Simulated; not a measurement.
# Phonon-limited resistivity of Ni (Fm-3m), part 2 of 3

Question: is the lattice of Ni (Fm-3m) stable, and if so, what are its coupling constant and resistivity?

DFT PBE, scalar-relativistic, plane waves, PAW; PAW set soft_1.

So far. Step 2 (Relaxation): The largest force is now zero by symmetry and the largest stress component 0.016 GPa, small enough for phonons. The relaxed cell has a = 3.518 Å (conventional setting).

## 3. Coupling and resistivity: q 3×3×3, k 12×12×12, scattering 16×16×16

Phonons, couplings and the Boltzmann equation in one run.

input.yaml reads:

```yaml
crystal:
  lattice:
    - [0.0, 1.7592027642, 1.7592027642]
    - [1.7592027642, 0.0, 1.7592027642]
    - [1.7592027642, 1.7592027642, 0.0]
  atoms:
    - { symbol: Ni, position: [0.0, 0.0, 0.0], spin: 0.72 }
kpoints:
  mp_grid: { grid: [12, 12, 12] }
hamiltonian:
  xc: pbe
  pseudopotentials: { kind: paw, paw: { folder: soft_1 } }
scf:
  occupations: { method: gaussian, width: 0.15 }
output:
  eigenvalues: true
  populations: true
magnetization:
  spin_polarized: true
phonons:
  method: dfpt
  qmesh: [3, 3, 3]
  temperatures: { t_max: 1000, t_step: 50 }
  qpath:
    path:
      - [[0.0, 0.0, 0.0], [0.5, 0.0, 0.5], [0.625, 0.25, 0.625]]
      - [[0.375, 0.375, 0.75], [0.0, 0.0, 0.0], [0.5, 0.5, 0.5], [0.5, 0.25, 0.75], [0.5, 0.0, 0.5]]
    npoints: 6
  electrical_resistivity:
    mesh: [16, 16, 16]
    temperatures: [20.0, 50.0, 80.0, 100.0, 150.0, 200.0, 273.0, 300.0, 400.0, 500.0, 600.0, 800.0]
```

On the command line:

```console
> dft run input.yaml --threads 16 --pin off --max-ram 92160MiB --backend cuda --events-out ev --progress --plain --runs-dir out --max-vram 78GiB
```

Numbers of over 12 decimals in the logs are rounded to 6 here.

Output:

```text
[...]
Crystal: 1 atoms, lattice volume = 10.889 Å³
Basis set: ecut = 420 eV, 181 PW (Γ), exchange–correlation on 36×36×36 points (8 copies of the dense FFT grid, shifted against one another)
Bands: 14, of which v1, the nominal top of the filled ones, is band 9 counted from 1 (8 counted from 0)
Symmetry: 48 space group operations
[...]
k-points: 72 of 1728
[...]
Starting moments: Σ|m| = 0.72 μB on 1 of 1 site
[...]
SCF 1 converged in 9 iterations: F = -5839.733569 eV  dr2 = 4.72e-9
[...]
a single point of the input's cell can leave the moments in the input for a lower state (scf.lower_state_search): this run first made a single point of its cell. This run's own SCFs start from the density of the state that the single point found, with the moments in the input. The single point stayed on the moments in the input.
[...]
Stability of the state it starts from, as read at its close in the collinear treatment: not read negative (Ritz values of 1 − χ₀K, real part plus size of imaginary part, from 0.79 to 1.1, by its mixing steps under the symmetry group of the SCF that read it); its run was given moments
[...]
SCF iter   2: F=—  HF=-5839.733569 eV  |F-HF|=—  |Δ(HF+E_count)|=  5.42e-10  Δρ=1.92e-6 (↑1.92e-6 ↓6.17e-7)  dr2=2.77e-10  dr2_m=4.70e-11  M=0.677 μB ∫|m|=0.771 μB  β_m=0.39  ethr=4.08e-12  ⟨swp⟩=2.5  Hψ=3277  notcnv=0
[...]
SCF iter   6: F=-5839.733569 eV  HF=-5839.733569 eV  |F-HF|=0.00e0  |Δ(HF+E_count)|=  3.64e-12  Δρ=5.58e-8 (↑1.36e-8 ↓5.58e-8)  dr2=3.18e-13  dr2_m=5.48e-14  M=0.677 μB ∫|m|=0.771 μB  ethr=1.00e-12  ⟨swp⟩=3.1  Hψ=7044  notcnv=0
SCF 2 converged in 6 iterations: F = -5839.733569 eV  dr2 = 3.18e-13
[...]
NSCF: frozen V_eff on 72 k-points, pencils in batches of 32, up to order 56
[...]
NSCF: frozen V_eff on 72 k-points
[...]
DFPT response loops at q = (0, 0, 0) (fractional): preconditioner auto → Kerker (q_TF=auto, 2.967 Å⁻¹) (partly filled bands, converged f_vac=0.000); β = 1.00, the filter's whole step (`scf.mixing.beta` (0.30) is not read by the response loops under this deck's `scf.mixing.preconditioner`; to damp them name `kerker` or `kerker_dos`, under which they read `scf.mixing.beta`, and type it under 1.00, their step now; both keys bind the ground state too); Anderson in place of MSR1
[...]
SCF 3 converged in 6 iterations: F = -5839.733569 eV  dr2 = 3.23e-13
[...]
SCF converged after 6 iterations
[...]
mean free path at 50 K (of a tensor a third of its trace): 4227 nm by what each carries, 1246 by the Fermi surface alone
  Hall coefficient in a weak field at 50 K (a third of the trace): -1.148e-10 m³/C (as a tensor it moves by 1.2 % between the two finest meshes); by each state's relaxation time: -8.260e-11 m³/C; by a constant relaxation time: -8.081e-11 m³/C
[...]
the resistivity times a path that all electrons share, by the Fermi surface of the deck's mesh alone (a third of the trace): 4.213e-16 Ω·m²
  not converged in the mesh (λ; λ_tr; the resistivity at 20 K by 17.48 %; the resistivity at 50 K by 29.31 %; the resistivity at 80 K by 29.29 %; the resistivity at 100 K by 29.13 %; the resistivity at 150 K by 28.15 %; the resistivity at 200 K by 27.37 %; the resistivity at 273 K by 26.77 %; the resistivity at 300 K by 26.64 %; the resistivity at 400 K by 26.38 %; the resistivity at 500 K by 26.26 %; the resistivity [...]
  vibrations of 27 cells: unjudged by the run; compare a larger repeat
  the changes of the potential over all sites missed a rigid shift's by 0.00 % (the site terms' by 0.00 %)
--- Löwdin populations: 1 site ---
  site symbol       q [e]    m [muB]
     0     Ni     17.7724     0.7092
  spilling = 0.012642 (of n_electrons = 18.000000)
```

Wall time 28 s (1 × NVIDIA GB200 with 16 threads of Arm Neoverse V2, shared host); peak memory 2 GiB.

This step gave:

```
magnetization                                                                  : 0.6771 μB
absolute magnetization                                                         : 0.7726 μB
site moments                                                                   : 0.7176 μB
zero-point energy                                                              : 0.03700 eV/cell
share of imaginary modes in the plain interpolation between solved wavevectors : 0
highest frequency, solved or plainly interpolated                              : 297.5 cm⁻¹
Debye temperature (second moment)                                              : 382 K
resistivity at 300 K                                                           : 1.996 μΩ cm
resistivity times mean free path                                               : 4.213, 4.213, 4.213 × 10⁻¹⁶ Ω m² (xx, yy, zz)
coupling λ by branch                                                           : 0.135, 0.134, 0.0654 (branches by rank of frequency)
coupling constant λ, spin up                                                   : 0.05949
coupling constant λ, spin down                                                 : 0.365
log mean phonon energy ħω_log, spin up                                         : 22.94 meV
log mean phonon energy ħω_log, spin down                                       : 22.97 meV
density of states at the Fermi level, spin up                                  : 0.1683 states/eV a spin and cell
density of states at the Fermi level, spin down                                : 1.508 states/eV a spin and cell
```

One curve a spin channel. Table of Eliashberg function α²F by phonon energy:

| phonon energy (meV) | α²F up | α²F tr up | α²F down | α²F tr down |
| --- | --- | --- | --- | --- |
| 2 | 0 | 0 | 0 | 0 |
| 3 | 0 | 0 | 9.1e-5 | 0 |
| 4 | 1.4e-4 | 0 | 1.4e-4 | 1.0e-4 |
| 5 | 3.9e-4 | 1.0e-4 | 4.9e-4 | 3.9e-4 |
| 6 | 6.0e-4 | 2.0e-4 | 9.6e-4 | 7.3e-4 |
| 7 | 7.8e-4 | 3.0e-4 | 0.00166 | 0.00126 |
| 8 | 0.00123 | 6.0e-4 | 0.00280 | 0.00218 |
| 9 | 0.00167 | 8.7e-4 | 0.00417 | 0.00329 |
| 10 | 0.00212 | 0.00122 | 0.00624 | 0.00514 |
| 11 | 0.00263 | 0.00173 | 0.00940 | 0.00820 |
| 12 | 0.00344 | 0.00234 | 0.0151 | 0.0143 |
| 13 | 0.00448 | 0.00328 | 0.0224 | 0.0231 |
| 14 | 0.00605 | 0.00454 | 0.0345 | 0.0383 |
| 15 | 0.00819 | 0.00649 | 0.0501 | 0.0575 |
| 16 | 0.0118 | 0.00993 | 0.0734 | 0.0845 |
| 17 | 0.0200 | 0.0196 | 0.113 | 0.135 |
| 18 | 0.0263 | 0.0296 | 0.155 | 0.193 |
| 19 | 0.0279 | 0.0331 | 0.184 | 0.229 |
| 20 | 0.0297 | 0.0368 | 0.218 | 0.270 |
| 21 | 0.0319 | 0.0405 | 0.255 | 0.314 |
| 22 | 0.0341 | 0.0433 | 0.290 | 0.354 |
| 23 | 0.0366 | 0.0458 | 0.320 | 0.390 |
| 24 | 0.0400 | 0.0498 | 0.355 | 0.435 |
| 25 | 0.0439 | 0.0564 | 0.391 | 0.479 |
| 26 | 0.0362 | 0.0414 | 0.245 | 0.276 |
| 27 | 0.0398 | 0.0426 | 0.240 | 0.281 |
| 28 | 0.0387 | 0.0364 | 0.208 | 0.264 |
| 29 | 0.0333 | 0.0288 | 0.159 | 0.205 |
| 30 | 0.00924 | 0.00866 | 0.0360 | 0.0379 |
| 31 | 0.0307 | 0.0264 | 0.123 | 0.155 |
| 32 | 0.0754 | 0.0578 | 0.265 | 0.328 |
| 33 | 0.0669 | 0.0609 | 0.281 | 0.358 |
| 34 | 0.0336 | 0.0339 | 0.168 | 0.207 |
| 35 | 0.0153 | 0.0175 | 0.0910 | 0.104 |
| 36 | 0.00578 | 0.00794 | 0.0295 | 0.0366 |

By its own test the run is not converged in the mesh. λ = 0.334 and 2.00 μΩ cm at 300 K. The run's own test puts 27 % between its two finest meshes on the component of the resistivity at 300 K that moves most, so it is not converged. By the run's own test λ of one spin channel moves by 12 % between its two finest scattering meshes.

## 4. Electron–phonon run: q 4×4×4, k 16×16×16, scattering 20×20×20

The next rung changes the q mesh, which sets the reach of the force constants and couplings; the k mesh of the density and its response; the scattering mesh, which samples the Fermi surface.

input.yaml: that of step 3 with these lines changed.

```diff
@@ -8,3 +8,3 @@
 kpoints:
-  mp_grid: { grid: [12, 12, 12] }
+  mp_grid: { grid: [16, 16, 16] }
 hamiltonian:
@@ -21,3 +21,3 @@
   method: dfpt
-  qmesh: [3, 3, 3]
+  qmesh: [4, 4, 4]
   temperatures: { t_max: 1000, t_step: 50 }
@@ -29,3 +29,3 @@
   electrical_resistivity:
-    mesh: [16, 16, 16]
+    mesh: [20, 20, 20]
     temperatures: [20.0, 50.0, 80.0, 100.0, 150.0, 200.0, 273.0, 300.0, 400.0, 500.0, 600.0, 800.0]
```

Output:

```text
[...]
Crystal: 1 atoms, lattice volume = 10.889 Å³
Basis set: ecut = 420 eV, 181 PW (Γ), exchange–correlation on 36×36×36 points (8 copies of the dense FFT grid, shifted against one another)
Bands: 14, of which v1, the nominal top of the filled ones, is band 9 counted from 1 (8 counted from 0)
Symmetry: 48 space group operations
[...]
k-points: 145 of 4096
[...]
Starting moments: Σ|m| = 0.72 μB on 1 of 1 site
[...]
SCF 1 converged in 11 iterations: F = -5839.733722 eV  dr2 = 2.23e-9
[...]
SCF iter   2: F=—  HF=-5839.733722 eV  |F-HF|=—  |Δ(HF+E_count)|=  1.01e-10  Δρ=9.35e-7 (↑9.35e-7 ↓7.57e-7)  dr2=1.29e-10  dr2_m=1.49e-12  M=0.607 μB ∫|m|=0.698 μB  β_m=0.35  ethr=1.43e-12  ⟨swp⟩=2.0  Hψ=6729  notcnv=0
[...]
SCF iter   5: F=-5839.733722 eV  HF=-5839.733722 eV  |F-HF|=0.00e0  |Δ(HF+E_count)|=  4.00e-11  Δρ=1.77e-7 (↑1.77e-7 ↓9.88e-8)  dr2=6.05e-13  dr2_m=1.85e-12  M=0.607 μB ∫|m|=0.698 μB  ethr=1.00e-12  ⟨swp⟩=3.7  Hψ=16061  notcnv=0
SCF 2 converged in 5 iterations: F = -5839.733722 eV  dr2 = 6.05e-13
[...]
SCF 3 converged in 5 iterations: F = -5839.733722 eV  dr2 = 6.20e-13
[...]
SCF converged after 5 iterations
[...]
vibrations of 64 cells: unjudged by the run; compare a larger repeat
[...]
--- Löwdin populations: 1 site ---
  site symbol       q [e]    m [muB]
     0     Ni     17.7728     0.6365
  spilling = 0.012620 (of n_electrons = 18.000000)
```

Elapsed: 46 s, on 1 × NVIDIA GB200 with 16 threads; peak memory 3.6 GiB; 8.3 min of CPU time.

Numbers from this step:

- magnetization: 0.6068 μB
- absolute magnetization: 0.6987 μB
- site moments: 0.6455 μB
- zero-point energy: 0.03720 eV/cell
- highest frequency, solved or plainly interpolated: 293.4 cm⁻¹
- Debye temperature (second moment): 385 K
- resistivity at 300 K: 2.027 μΩ cm
- resistivity times mean free path: 4.334, 4.334, 4.334 × 10⁻¹⁶ Ω m² (xx, yy, zz)
- coupling λ by branch: 0.135, 0.124, 0.0585 (branches by rank of frequency)
- coupling constant λ, spin up: 0.05824
- coupling constant λ, spin down: 0.3481
- log mean phonon energy ħω_log, spin up: 22.69 meV
- log mean phonon energy ħω_log, spin down: 22.69 meV
- density of states at the Fermi level, spin up: 0.1741 states/eV a spin and cell
- density of states at the Fermi level, spin down: 1.466 states/eV a spin and cell
- transport coupling constant λ_tr, spin up: 0.05902, 0.05902, 0.05902 (xx, yy, zz)

Some points of the scattering mesh along the symmetry lines, up to three branches each (those of largest λ), at most 39 rows; the frequencies are those of the scattering step, which can differ from the solved and plainly interpolated ones; single rows converge slowly. Mode couplings:

| q1 | q2 | q3 | branch | ħω (meV) | λ_q | half width (meV) |
| --- | --- | --- | --- | --- | --- | --- |
| 0.05 | 0 | 0.05 | 1 | 3.98 | 0.1 | 0.00408 |
| 0.05 | 0 | 0.05 | 2 | 3.98 | 0.1 | 0.00408 |
| 0.05 | 0 | 0.05 | 3 | 6.57 | 0.0878 | 0.00977 |
| 0.15 | 0 | 0.15 | 1 | 11.83 | 0.0875 | 0.0316 |
| 0.15 | 0 | 0.15 | 2 | 11.83 | 0.0875 | 0.0316 |
| 0.15 | 0 | 0.15 | 3 | 18.58 | 0.0371 | 0.033 |
| 0.25 | 0 | 0.25 | 1 | 18.74 | 0.114 | 0.103 |
| 0.25 | 0 | 0.25 | 2 | 18.74 | 0.114 | 0.103 |
| 0.25 | 0 | 0.25 | 3 | 27.52 | 0.0732 | 0.143 |
| 0.35 | 0 | 0.35 | 1 | 23.57 | 0.0722 | 0.103 |
| 0.35 | 0 | 0.35 | 2 | 23.57 | 0.0722 | 0.103 |
| 0.35 | 0 | 0.35 | 3 | 32.75 | 0.0829 | 0.229 |
| 0.45 | 0 | 0.45 | 1 | 25.97 | 0.11 | 0.191 |
| 0.45 | 0 | 0.45 | 2 | 25.97 | 0.11 | 0.191 |
| 0.45 | 0 | 0.45 | 3 | 34.97 | 0.0884 | 0.278 |
| 0.55 | 0.1 | 0.55 | 1 | 25.95 | 0.114 | 0.198 |
| 0.55 | 0.1 | 0.55 | 2 | 26.8 | 0.169 | 0.312 |
| 0.55 | 0.1 | 0.55 | 3 | 34.7 | 0.0615 | 0.191 |
| 0.35 | 0.35 | 0.7 | 1 | 23.3 | 0.101 | 0.141 |
| 0.35 | 0.35 | 0.7 | 2 | 30.22 | 0.172 | 0.405 |
| 0.35 | 0.35 | 0.7 | 3 | 31.12 | 0.0989 | 0.247 |
| 0.25 | 0.25 | 0.5 | 1 | 18.03 | 0.205 | 0.172 |
| 0.25 | 0.25 | 0.5 | 2 | 25.16 | 0.144 | 0.235 |
| 0.25 | 0.25 | 0.5 | 3 | 32.23 | 0.0778 | 0.208 |
| 0.15 | 0.15 | 0.3 | 1 | 11.09 | 0.0808 | 0.0256 |
| 0.15 | 0.15 | 0.3 | 2 | 16.43 | 0.104 | 0.0719 |
| 0.15 | 0.15 | 0.3 | 3 | 26.03 | 0.0444 | 0.0774 |
| 0.05 | 0.05 | 0.1 | 1 | 3.69 | 0.111 | 0.0039 |
| 0.05 | 0.05 | 0.1 | 2 | 5.62 | 0.0896 | 0.00728 |
| 0.05 | 0.05 | 0.1 | 3 | 10.09 | 0.0605 | 0.0159 |
| 0.1 | 0.1 | 0.1 | 1 | 5.37 | 0.0694 | 0.00516 |
| 0.1 | 0.1 | 0.1 | 2 | 5.37 | 0.0694 | 0.00516 |
| 0.1 | 0.1 | 0.1 | 3 | 12.6 | 0.074 | 0.0303 |
| 0.2 | 0.2 | 0.2 | 1 | 10.39 | 0.207 | 0.0574 |
| 0.2 | 0.2 | 0.2 | 2 | 10.39 | 0.207 | 0.0574 |
| 0.2 | 0.2 | 0.2 | 3 | 23.29 | 0.0776 | 0.108 |
| 0.3 | 0.3 | 0.3 | 1 | 14.56 | 0.145 | 0.0792 |
| 0.3 | 0.3 | 0.3 | 2 | 14.56 | 0.145 | 0.0792 |
| 0.3 | 0.3 | 0.3 | 3 | 30.85 | 0.0642 | 0.157 |

By its own test the run is not converged in the mesh. λ = 0.317 and 2.03 μΩ cm at 300 K, against 0.334 and 2.00 in the run with q 3×3×3, k 12×12×12, scattering 16×16×16 (-5.1 % and +1.6 %). The run's own test puts 11 % between its two finest meshes on the component of the resistivity at 300 K that moves most, more than that change.

## 5. Coupling and resistivity: q 6×6×6, k 18×18×18, scattering 28×28×28

The next rung changes the q mesh, which sets the reach of the force constants and couplings; the k mesh of the density and its response; the scattering mesh, which samples the Fermi surface.

input.yaml: that of step 4 with these lines changed.

```diff
@@ -8,3 +8,3 @@
 kpoints:
-  mp_grid: { grid: [16, 16, 16] }
+  mp_grid: { grid: [18, 18, 18] }
 hamiltonian:
@@ -21,3 +21,3 @@
   method: dfpt
-  qmesh: [4, 4, 4]
+  qmesh: [6, 6, 6]
   temperatures: { t_max: 1000, t_step: 50 }
@@ -29,3 +29,3 @@
   electrical_resistivity:
-    mesh: [20, 20, 20]
+    mesh: [28, 28, 28]
     temperatures: [20.0, 50.0, 80.0, 100.0, 150.0, 200.0, 273.0, 300.0, 400.0, 500.0, 600.0, 800.0]
```

Output:

```text
[...]
Crystal: 1 atoms, lattice volume = 10.889 Å³
Basis set: ecut = 420 eV, 181 PW (Γ), exchange–correlation on 36×36×36 points (8 copies of the dense FFT grid, shifted against one another)
Bands: 14, of which v1, the nominal top of the filled ones, is band 9 counted from 1 (8 counted from 0)
Symmetry: 48 space group operations
[...]
k-points: 195 of 5832
[...]
Starting moments: Σ|m| = 0.72 μB on 1 of 1 site
[...]
SCF 1 converged in 11 iterations: F = -5839.734880 eV  dr2 = 3.25e-13
[...]
SCF iter   2: F=-5839.734880 eV  HF=-5839.734880 eV  |F-HF|=1.82e-12  |Δ(HF+E_count)|=  2.19e-10  Δρ=4.03e-8 (↑4.03e-8 ↓2.59e-8)  dr2=1.70e-13  dr2_m=1.82e-14  M=0.623 μB ∫|m|=0.713 μB  ethr=1.00e-12  ⟨swp⟩=4.7  Hψ=26248  notcnv=0
SCF 2 converged in 2 iterations: F = -5839.734880 eV  dr2 = 1.70e-13
[...]
SCF 3 converged in 2 iterations: F = -5839.734880 eV  dr2 = 1.70e-13
[...]
SCF converged after 2 iterations
[...]
vibrations of 216 cells: unjudged by the run; compare a larger repeat
[...]
--- Löwdin populations: 1 site ---
  site symbol       q [e]    m [muB]
     0     Ni     17.7730     0.6527
  spilling = 0.012610 (of n_electrons = 18.000000)
```

It took 1.9 min on 1 × NVIDIA GB200 with 16 threads; peak memory 10 GiB.

Numbers from this step:

```
magnetization                                     : 0.6228 μB
absolute magnetization                            : 0.7139 μB
site moments                                      : 0.6613 μB
zero-point energy                                 : 0.03760 eV/cell
highest frequency, solved or plainly interpolated : 293.6 cm⁻¹
Debye temperature (second moment)                 : 388 K
resistivity at 300 K                              : 1.889 μΩ cm
resistivity times mean free path                  : 4.227, 4.227, 4.227 × 10⁻¹⁶ Ω m² (xx, yy, zz)
coupling λ by branch                              : 0.119, 0.121, 0.0598 (branches by rank of frequency)
coupling constant λ, spin up                      : 0.05631
coupling constant λ, spin down                    : 0.3295
log mean phonon energy ħω_log, spin up            : 23.35 meV
log mean phonon energy ħω_log, spin down          : 23.41 meV
density of states at the Fermi level, spin up     : 0.1736 states/eV a spin and cell
density of states at the Fermi level, spin down   : 1.464 states/eV a spin and cell
transport coupling constant λ_tr, spin up         : 0.05561, 0.05561, 0.05561 (xx, yy, zz)
```

Resistivity, by row:

| T (K) | ρ_xx (μΩ cm) | ρ_yy | ρ_zz | ρ by Ziman's lowest order, mean | ρ by relaxation times, mean | within 2 % of the coarser mesh |
| --- | --- | --- | --- | --- | --- | --- |
| 20 | 2.21e-4 | 2.21e-4 | 2.21e-4 | 0.001021 | 5.52e-4 | no |
| 50 | 0.03074 | 0.03074 | 0.03074 | 0.05692 | 0.03782 | no |
| 80 | 0.1698 | 0.1698 | 0.1698 | 0.2423 | 0.1903 | no |
| 100 | 0.312 | 0.312 | 0.312 | 0.4064 | 0.3446 | yes |
| 150 | 0.7192 | 0.7192 | 0.7192 | 0.8489 | 0.7905 | yes |
| 200 | 1.124 | 1.124 | 1.124 | 1.287 | 1.237 | yes |
| 273 | 1.687 | 1.687 | 1.687 | 1.907 | 1.858 | yes |
| 300 | 1.889 | 1.889 | 1.889 | 2.131 | 2.081 | yes |
| 400 | 2.622 | 2.622 | 2.622 | 2.95 | 2.889 | yes |
| 500 | 3.342 | 3.342 | 3.342 | 3.76 | 3.683 | yes |
| 600 | 4.057 | 4.057 | 4.057 | 4.568 | 4.47 | yes |
| 800 | 5.483 | 5.483 | 5.483 | 6.204 | 6.036 | yes |

By its own test the run is not converged in the mesh. λ = 0.301 and 1.89 μΩ cm at 300 K, against 0.317 and 2.03 in the run with q 4×4×4, k 16×16×16, scattering 20×20×20 (-5.3 % and -6.8 %).

(Part 2 of 3 ends here.)

[Logs are printed without paths, hosts, clocks, repeated set-up lines and the standing remarks that a program may print on its own settings, such as how far it seeks lower states.]

[Hosts, paths, dates, database ids (printed as entryN), source tags and the programs' standing remarks are cut or masked in the printed files.]
